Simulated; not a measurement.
# LiCaCl3 (model cell, started as cubic perovskite with Ca in the octahedra): following an unstable mode, part 2 of 3

Aim: this structure of LiCaCl3 (model cell, started as cubic perovskite with Ca in the octahedra) is to be tested for unstable modes, and one is followed downhill.

DFT PBEsol, scalar-relativistic, plane waves, PAW; PAW set soft_1.

So far, highest frequency on the path or at a solved wavevector (cm⁻¹): step 2 (phonons on a q mesh) 361. Also lowest frequency on the path (cm⁻¹): step 2 -181.

The structure was built from a prototype and need not be the compound's stable phase.

## 6. Relaxation from the frozen mode

Starting from the lowest point found, all atoms and the cell are let go, so that strain and other modes of the same symmetry can join in.

input.yaml

```yaml
crystal:
  lattice:
    - [5.2669287819, 0.0, 0.0]
    - [0.0, 5.2669287819, 0.0]
    - [0.0, 0.0, 5.2669287819]
  atoms:
    - { symbol: Li, position: [0.065770808, -0.065770808, -0.065770808] }
    - { symbol: Ca, position: [0.5011617764, 0.4988382236, 0.4988382236] }
    - { symbol: Cl, position: [0.4927220277, 0.5072779723, -0.0003666333] }
    - { symbol: Cl, position: [0.4927220277, -0.0003666333, 0.5072779723] }
    - { symbol: Cl, position: [0.0003666333, 0.5072779723, 0.5072779723] }
kpoints:
  mp_grid: { grid: [4, 4, 4] }
hamiltonian:
  xc: pbesol
  pseudopotentials: { kind: paw, paw: { folder: soft_1 }, xc_functional: pbe }
scf:
  occupations: { method: fixed }
output:
  forces: true
  stress: true
  eigenvalues: true
  write_density: true
  write_potential: true
  elf: true
  volumetric_format: npy
relax:
  adjacent_minimum: "off"
  f_tol: 0.002
  max_steps: 120
  cell: { stress_tol: 0.03 }
```

Run with:

```console
$ dft run input.yaml --threads 4 --pin off --max-ram 16384MiB --backend cpu --events-out ev --progress --plain --runs-dir out
```

Numbers of over 12 decimals in the logs are rounded to 6 here.

Log:

```text
[...]
Crystal: 5 atoms, lattice volume = 146.107 Å³
Basis set: ecut = 420 eV, 2897 PW (Γ), exchange–correlation on 72×72×72 points (8 copies of the dense FFT grid, shifted against one another)
Bands: 22, of which v1, the nominal top of the filled ones, is band 17 counted from 1 (16 counted from 0)
Symmetry: 6 space group operations
[...]
k-points: 13 of 64 (time reversal used)
[...]
SCF iter   1: F=—  HF=-5191.688508 eV  |F-HF|=—  |Δ(HF+E_count)|=         —  Δρ=5.36e-2  dr2=9.10e0  ethr=3.10e-3  ⟨swp⟩=6.1  Hψ=1514  notcnv=0  defer=38
[...]
SCF iter   9: F=-5188.647614 eV  HF=-5188.647614 eV  |F-HF|=8.45e-8  |Δ(HF+E_count)|=   1.34e-6  Δρ=5.30e-6  dr2=4.72e-8  ethr=2.94e-10  ⟨swp⟩=19.5  Hψ=3205  notcnv=0
SCF 1 converged in 9 iterations: F = -5188.647614 eV  dr2 = 4.72e-8
[...]
relax step   1: F+E_penalty+E_count = -5188.64761396 eV  Δ(F+E_penalty+E_count) = +0.000e0 eV  max|allowed force component| = 2.732e-1 eV/Å  Δτ_max = 0.0000 Å  P = +0.019 GPa  Ω = 146.107 Å³  (9 SCF iters, dr2 threshold 1.00e-7 eV, accepted)
Crystal: 5 atoms, lattice volume = 147.227 Å³
Basis set: ecut = 420 eV, 2909 PW (Γ), exchange–correlation on 72×72×72 points (8 copies of the dense FFT grid, shifted against one another)
[...]
iter 1 solved again at ethr=8.82e-5 eV; its pass at ethr=3.10e-3 eV (dr2=3.00e-2 eV) is discarded
[...]
SCF iter   6: F=-5188.814193 eV  HF=-5188.814193 eV  |F-HF|=4.49e-8  |Δ(HF+E_count)|=   1.63e-6  Δρ=6.35e-6  dr2=9.79e-8  ethr=1.47e-9  ⟨swp⟩=18.5  Hψ=3107  notcnv=0
SCF 2 converged in 6 iterations: F = -5188.814193 eV  dr2 = 9.79e-8
relax step   2: F+E_penalty+E_count = -5188.81419309 eV  Δ(F+E_penalty+E_count) = -1.666e-1 eV  max|allowed force component| = 3.708e-1 eV/Å  Δτ_max = 0.1968 Å  P = -0.127 GPa  Ω = 147.227 Å³  energy of the carried Pulay correction = -1.596e-5 eV  (6 SCF iters, dr2 threshold 5.00e-7 eV, accepted)
Crystal: 5 atoms, lattice volume = 147.360 Å³
[...]
SCF iter   6: F=-5189.020969 eV  HF=-5189.020969 eV  |F-HF|=9.25e-8  |Δ(HF+E_count)|=   1.86e-6  Δρ=1.11e-5  dr2=2.00e-7  ethr=1.47e-9  ⟨swp⟩=19.2  Hψ=3147  notcnv=0
SCF 3 converged in 6 iterations: F = -5189.020969 eV  dr2 = 2.00e-7
relax step   3: F+E_penalty+E_count = -5189.02096865 eV  Δ(F+E_penalty+E_count) = -2.068e-1 eV  max|allowed force component| = 4.162e-1 eV/Å  Δτ_max = 0.1955 Å  P = -0.009 GPa  Ω = 147.360 Å³  energy of the carried Pulay correction = -1.785e-5 eV  (6 SCF iters, dr2 threshold 5.00e-7 eV, accepted)
[... from here on, the SCF cycles and remarks between the steps are left out ...]
relax step   4: F+E_penalty+E_count = -5189.21688627 eV  Δ(F+E_penalty+E_count) = -1.959e-1 eV  max|allowed force component| = 3.453e-1 eV/Å  Δτ_max = 0.1959 Å  P = +0.298 GPa  Ω = 147.400 Å³  energy of the carried Pulay correction = -1.841e-5 eV  (6 SCF iters, dr2 threshold 5.00e-7 eV, accepted)
relax step   5: F+E_penalty+E_count = -5189.34092191 eV  Δ(F+E_penalty+E_count) = -1.240e-1 eV  max|allowed force component| = 1.349e-1 eV/Å  Δτ_max = 0.1964 Å  P = +0.476 GPa  Ω = 149.521 Å³  energy of the carried Pulay correction = -4.827e-5 eV  (6 SCF iters, dr2 threshold 5.00e-7 eV, accepted)
relax step   6: F+E_penalty+E_count = -5189.36470540 eV  Δ(F+E_penalty+E_count) = -2.378e-2 eV  max|allowed force component| = 1.248e-1 eV/Å  Δτ_max = 0.1948 Å  P = -0.093 GPa  Ω = 156.609 Å³  energy of the carried Pulay correction = -1.450e-4 eV  (6 SCF iters, dr2 threshold 5.00e-7 eV, accepted)
relax step   7: F+E_penalty+E_count = -5189.38001667 eV  Δ(F+E_penalty+E_count) = -1.531e-2 eV  max|allowed force component| = 1.804e-2 eV/Å  Δτ_max = 0.0555 Å  P = +0.206 GPa  Ω = 154.628 Å³  energy of the carried Pulay correction = -1.185e-4 eV  (5 SCF iters, dr2 threshold 5.00e-7 eV, accepted)
relax step   8: F+E_penalty+E_count = -5189.38209190 eV  Δ(F+E_penalty+E_count) = -2.075e-3 eV  max|allowed force component| = 3.045e-2 eV/Å  Δτ_max = 0.0542 Å  P = -0.165 GPa  Ω = 157.029 Å³  energy of the carried Pulay correction = -1.506e-4 eV  (6 SCF iters, dr2 threshold 2.75e-7 eV, accepted)
relax step   9: F+E_penalty+E_count = -5189.38122884 eV  Δ(F+E_penalty+E_count) = +8.631e-4 eV  max|allowed force component| = 5.879e-2 eV/Å  Δτ_max = 0.0317 Å  P = -0.116 GPa  Ω = 155.524 Å³  energy of the carried Pulay correction = -1.305e-4 eV  (6 SCF iters, dr2 threshold 1.56e-7 eV, rejected (line search))
relax step  10: F+E_penalty+E_count = -5189.38446810 eV  Δ(F+E_penalty+E_count) = -2.376e-3 eV  max|allowed force component| = 7.654e-3 eV/Å  Δτ_max = 0.0154 Å  P = -0.038 GPa  Ω = 155.949 Å³  energy of the carried Pulay correction = -1.362e-4 eV  (9 SCF iters, accepted)
relax step  11: F+E_penalty+E_count = -5189.38465382 eV  Δ(F+E_penalty+E_count) = -1.857e-4 eV  max|allowed force component| = 3.707e-4 eV/Å  Δτ_max = 0.0058 Å  P = -0.004 GPa  Ω = 155.638 Å³  energy of the carried Pulay correction = -1.321e-4 eV  (6 SCF iters, dr2 threshold 4.40e-9 eV, accepted)
Basis set: ecut = 420 eV, 3011 PW (Γ), exchange–correlation on 80×80×80 points (8 copies of the dense FFT grid, shifted against one another)
[...]
SCF iter   7: F=-5189.384834 eV  HF=-5189.384834 eV  |F-HF|=1.09e-11  |Δ(HF+E_count)|=  5.18e-11  Δρ=1.61e-8  dr2=5.24e-13  ethr=1.00e-12  ⟨swp⟩=17.0  Hψ=2396  notcnv=0
SCF 12 converged in 7 iterations: F = -5189.384834 eV  dr2 = 5.24e-13
relax step  12: F+E_penalty+E_count = -5189.38483386 eV  Δ(F+E_penalty+E_count) = -1.800e-4 eV  max|allowed force component| = 3.381e-4 eV/Å  Δτ_max = 0.0000 Å  P = -0.003 GPa  Ω = 155.638 Å³  stress off target by 5.88e-3 GPa  SCF on the basis re-selected at this cell (its energy is not comparable with the rows above)  (7 SCF iters)
basis re-selected at this cell: Δ(F+E_penalty+E_count) = -1.800e-4 eV, ΔP = +0.001 GPa vs the last step (what re-selecting the basis moved, of the pressure what is left beyond the Pulay correction that the steps carried, after the strain that the cell walked since its last selection, with what the two solves' SCF thresholds leave and, on support functions, any second-order correction that the steps lacked; it is no measure of the basis error at this ecutwfc). The dense FFT grid was sized anew with the basis: this SCF ran on 40×40×40 points, the steps before it on 36×36×36, so part of this shift can come from that change (see relax.cell in the input reference). [rest of the remark cut]
WARN: The input density's exchange-correlation potential varies sharply where the density is thin. Do not read a vacuum level from v_tot or v_xc, or from such a field of the output density. On a cell that repeats whose density bears no net charge and no dipole along the vacuum's axis use v_es (v_loc + v_h of the components); under efield.dipole_correction with no amplitude use v_es + v_field, which holds any external [...]
SCF converged after 7 iterations
Free energy (F): -5189.384834 eV
[...]
Internal energy: -5189.384834 eV  (E = F + TS)
E sigma→0 (E₀):  -5189.384834 eV
Fermi energy:    -0.231690 eV
[...]
--- Forces (eV/Å), atoms counted from 1 ---
  atom   1  Li     0.00008254    -0.00008254    -0.00008254
  atom   2  Ca    -0.00033807     0.00033807     0.00033807
  atom   3  Cl     0.00029290    -0.00029290     0.00033011
  atom   4  Cl     0.00029290     0.00033011    -0.00029290
  atom   5  Cl    -0.00033011    -0.00029290    -0.00029290
  max |Σ_I F_I| component: 1.69e-7 eV/Å
--- Stress (GPa, compression-positive) ---
       -0.002833      -0.003042      -0.003042
       -0.003042      -0.002833       0.003042
       -0.003042       0.003042      -0.002833
  P = ⅓ Tr σ = -0.0028 GPa (-0.028 kbar)
--- Band table (eV; the first three rows and the last of 13) ---
  k-point 0: bands = [... 13 lower, -0.9621, -0.6428, -0.6428, -0.6040, 4.6671, 5.3908, 5.4040, 5.4040, ... 1 higher]
  k-point 1: bands = [... 13 lower, -1.1910, -0.8210, -0.7850, -0.6290, 5.0995, 5.4491, 5.6819, 5.8101, ... 1 higher]
  k-point 2: bands = [... 13 lower, -1.3686, -0.9530, -0.8825, -0.6371, 5.3887, 5.8961, 6.2080, 6.3002, ... 1 higher]
  k-point 12: bands = [... 13 lower, -1.7205, -0.5584, -0.5584, -0.2317, 5.9463, 6.8474, 6.8474, 6.8557, ... 1 higher]
--- Relaxed structure (11 steps of the walk, 10 accepted, 1 SCFs on fresh bases) ---
  F+E_penalty+E_count = -5189.38483386 eV   max|allowed force component| = 3.381e-4 eV/Å   (the final SCF, on the basis selected at the relaxed cell)
  cell:  # Å, volume = 155.6376 Å³
    - [5.382458, -0.136744, -0.136744]
    - [-0.136744, 5.382458, 0.136744]
    - [-0.136744, 0.136744, 5.382458]
  atoms:
    - { symbol: Li, position: [0.170491, -0.170491, -0.170491] }
    - { symbol: Ca, position: [0.491188, 0.508812, 0.508812] }
    - { symbol: Cl, position: [0.452328, 0.547672, 0.013591] }
    - { symbol: Cl, position: [0.452328, 0.013591, 0.547672] }
    - { symbol: Cl, position: [-0.013591, 0.547672, 0.547672] }
```

The job ended after 18 s (4 threads of Arm Neoverse V1, shared host; peak memory 0.42 GiB; 66 s of CPU time).

Step by step:

```
step  energy less that of the first step (eV)  largest force component (eV/Å)  pressure (GPa)  volume (Å³)
   1                                   0.0000                          0.2732            0.02       146.11
   2                                  -0.1666                          0.3708           -0.13       147.23
   3                                  -0.3734                          0.4162           -0.01       147.36
   4                                  -0.5693                          0.3453            0.30       147.40
   5                                  -0.6933                          0.1349            0.48       149.52
   6                                  -0.7171                          0.1248           -0.09       156.61
   7                                  -0.7324                          0.0180            0.21       154.63
   8                                  -0.7345                          0.0304           -0.17       157.03
   9                                  -0.7336                          0.0588           -0.12       155.52
  10                                  -0.7369                          0.0077           -0.04       155.95
  11                                  -0.7370                          0.0004            0.00       155.64
 12*                                  -0.7372                          0.0003            0.00       155.64
```

Relaxation steps marked * repeat the geometry before them on a plane-wave basis chosen anew for their cell, so energy and pressure can jump there. Relaxation step 9 was tried and not accepted.

The run keeps the 6 symmetry operations that it works with, so distortions that break them were not tested.

```
conventional cell, symmetrised  before  after  change
                         a (Å)   7.449  7.419  -0.4 %
                         b (Å)   7.449  7.419  -0.4 %
                         c (Å)   9.123  9.796  +7.4 %
              volume (Å³/atom)   29.22  31.13  +6.5 %
```

The atoms that moved most (Å, as changes of fractional coordinates times the final cell):

```
atom      dx      dy      dz  length
 Li1   0.592  -0.592  -0.592   1.026
 Cl3  -0.225   0.225   0.086   0.329
 Cl4  -0.225   0.086   0.225   0.329
 Cl5  -0.086   0.225   0.225   0.329
 Ca2  -0.056   0.056   0.056   0.098
```

Numbers from this step:

| Item | Value |
| --- | --- |
| pressure | -0.002833 GPa |
| gap on the k-mesh | 4.899 eV |
| volume per atom | 31.13 Å³ |

Valence density in the ac plane at fractional y = 0.548, with atoms of Cl within 0.2 Å of it. It is the smooth field of the valence electrons, not physical close to the nuclei.

Ten even steps from '_' (0.0 e/Å³) to '@' (5.7 e/Å³), each cell a mean:
```
________..::::::::..__________
__________..::....____________
______________________________
..____________________________
::..__________....________..::
::::..____..--**++::____..::::
::::..____..**@@%%--____..::::
::..______..++##**::______..::
..__________..::::__________..
______________________________
______________________________
__________........____________
__________::::::::..__________
________..::....::..__________
```
Columns run along a (5.4 Å), rows up along c (5.4 Å). Atoms in or near the plane, at fractional coordinates: Cl at (0.45, 0.01), Cl at (0.99, 0.55).

ELF in the ac plane at fractional y = 0.548, with atoms of Cl within 0.2 Å of it. It is the smooth field of the valence electrons, not physical close to the nuclei.

Values, 14 rows by 15 columns, each cell a mean:
```
0.02 0.04 0.22 0.62 0.84 0.83 0.65 0.66 0.84 0.86 0.69 0.28 0.04 0.01 0.02
0.19 0.08 0.08 0.32 0.70 0.84 0.85 0.86 0.85 0.77 0.43 0.09 0.03 0.11 0.23
0.61 0.42 0.16 0.11 0.31 0.60 0.67 0.64 0.54 0.36 0.11 0.04 0.18 0.46 0.63
0.84 0.77 0.53 0.19 0.08 0.12 0.14 0.14 0.11 0.05 0.03 0.16 0.54 0.76 0.83
0.82 0.85 0.78 0.45 0.07 0.11 0.41 0.59 0.57 0.31 0.05 0.32 0.75 0.85 0.83
0.46 0.77 0.83 0.54 0.09 0.46 0.80 0.84 0.84 0.70 0.15 0.38 0.81 0.81 0.53
0.44 0.78 0.84 0.50 0.11 0.68 0.85 0.81 0.84 0.80 0.23 0.38 0.82 0.81 0.48
0.80 0.86 0.80 0.39 0.09 0.64 0.84 0.84 0.84 0.73 0.16 0.34 0.79 0.86 0.81
0.85 0.81 0.63 0.21 0.04 0.30 0.62 0.72 0.65 0.37 0.05 0.23 0.66 0.82 0.85
0.67 0.53 0.25 0.06 0.04 0.08 0.15 0.19 0.15 0.07 0.03 0.08 0.33 0.59 0.69
0.26 0.12 0.04 0.09 0.30 0.50 0.55 0.55 0.51 0.40 0.17 0.04 0.06 0.18 0.31
0.02 0.02 0.09 0.37 0.70 0.83 0.85 0.86 0.85 0.79 0.53 0.16 0.02 0.02 0.03
0.01 0.05 0.28 0.64 0.82 0.84 0.71 0.69 0.84 0.86 0.72 0.37 0.07 0.01 0.00
0.01 0.07 0.36 0.71 0.86 0.79 0.37 0.34 0.76 0.87 0.75 0.43 0.09 0.01 0.00
```
Columns run along a (5.4 Å), rows up along c (5.4 Å). Atoms in or near the plane, at fractional coordinates: Cl at (0.45, 0.01), Cl at (0.99, 0.55).

Electrostatic potential energy in the ac plane at fractional y = 0.548, with atoms of Cl within 0.2 Å of it. With pseudopotentials it is smooth inside the atoms' cores, unlike the true potential.

Ten even steps from '_' (-42 eV) to '@' (7 eV), each cell a mean:
```
@@@@@@@@%%::____::##@@@@@@@@@@
@@@@@@@@@@##====##@@@@@@@@@@@@
@@@@@@@@@@@@%%%%@@@@@@@@@@@@@@
%%%%@@@@@@@@%%%%%%%%@@@@@@@@%%
::==%%@@%%%%**++++##%%@@%%**::
__..**%%%%**::____==##%%##::__
__..**%%%%==______::##%%##::__
::==%%@@%%++______==##%%%%==::
##%%@@@@%%##==--==**%%@@@@%%##
@@@@@@@@@@%%%%##%%%%@@@@@@@@@@
@@@@@@@@@@@@%%%%%%@@@@@@@@@@@@
@@@@@@@@@@%%++++##@@@@@@@@@@@@
@@@@@@@@%%--..__::##@@@@@@@@@@
@@@@@@@@##..____..**@@@@@@@@@@
```
Columns run along a (5.4 Å; values clipped at the 3rd and 97th percentile), rows up along c (5.4 Å). Atoms in or near the plane, at fractional coordinates: Cl at (0.45, 0.01), Cl at (0.99, 0.55).

The distorted start has space group R3m; the relaxation ends in R3m.

## 7. The new phase in its own primitive cell

The relaxed structure is symmetrised, reduced to its primitive cell and relaxed tightly, as its phonons need.

input.yaml

```yaml
crystal:
  lattice:
    - [3.7092797615, 2.1415536688, 3.2654623672]
    - [-3.7092797615, 2.1415536688, 3.2654623672]
    - [0.0, -4.2831073376, 3.2654623672]
  atoms:
    - { symbol: Li, position: [0.1704912462, 0.1704912462, 0.1704912462] }
    - { symbol: Ca, position: [0.4911878684, 0.4911878684, 0.4911878684] }
    - { symbol: Cl, position: [0.4523277292, 0.9864087001, 0.4523277292] }
    - { symbol: Cl, position: [0.9864087001, 0.4523277292, 0.4523277292] }
    - { symbol: Cl, position: [0.4523277292, 0.4523277292, 0.9864087001] }
kpoints:
  mp_grid: { grid: [6, 6, 6] }
hamiltonian:
  xc: pbesol
  pseudopotentials: { kind: paw, paw: { folder: soft_1 }, xc_functional: pbe }
scf:
  occupations: { method: fixed }
output:
  forces: true
  stress: true
  eigenvalues: true
relax:
  adjacent_minimum: "off"
  f_tol: 0.001
  max_steps: 60
  cell: { stress_tol: 0.01 }
```

Log:

```text
[...]
Crystal: 5 atoms, lattice volume = 155.638 Å³
Basis set: ecut = 420 eV, 3011 PW (Γ), exchange–correlation on 80×80×80 points (8 copies of the dense FFT grid, shifted against one another)
Bands: 22, of which v1, the nominal top of the filled ones, is band 17 counted from 1 (16 counted from 0)
Symmetry: 6 space group operations
[...]
k-points: 32 of 216 (time reversal used)
[...]
cell:  # Å, volume = 155.6196 Å³
    - [3.708806, 2.141280, 3.265920]
    - [-3.708806, 2.141280, 3.265920]
    - [0, -4.282560, 3.265920]
  atoms:
    - { symbol: Li, position: [0.170524, 0.170524, 0.170524] }
    - { symbol: Ca, position: [0.491130, 0.491130, 0.491130] }
    - { symbol: Cl, position: [0.452363, 0.986364, 0.452363] }
    - { symbol: Cl, position: [0.986364, 0.452363, 0.452363] }
    - { symbol: Cl, position: [0.452363, 0.452363, 0.986364] }
[key lines of the parts left out:]
SCF converged after 10 iterations
Free energy (F): -5189.384939 eV
Fermi energy:    -0.231217 eV
P = ⅓ Tr σ = -0.0004 GPa (-0.004 kbar)
```

Elapsed: 21 s, on 4 threads; peak memory 0.46 GiB; 82 s of CPU time.

Little changed from the start: no atom moved by 0.005 Å and no cell edge by 0.1 %.

This step gave:

```yaml
pressure: -4.22e-4 GPa
volume_per_atom: 31.12 Å³
direct_gap_on_mesh: 5.271 eV
```

The largest force component left is 0.38 meV/Å and the pressure is 0.000 GPa, within the tolerances set. The cell now holds 31.12 Å³/atom.

(Part 2 of 3 ends here.)

[Logs are printed without paths, hosts, clocks, repeated set-up lines and the standing remarks that a program may print on its own settings, such as how far it seeks lower states.]

[Hosts, paths, dates, database ids (printed as entryN), source tags and the programs' standing remarks are cut or masked in the printed files.]
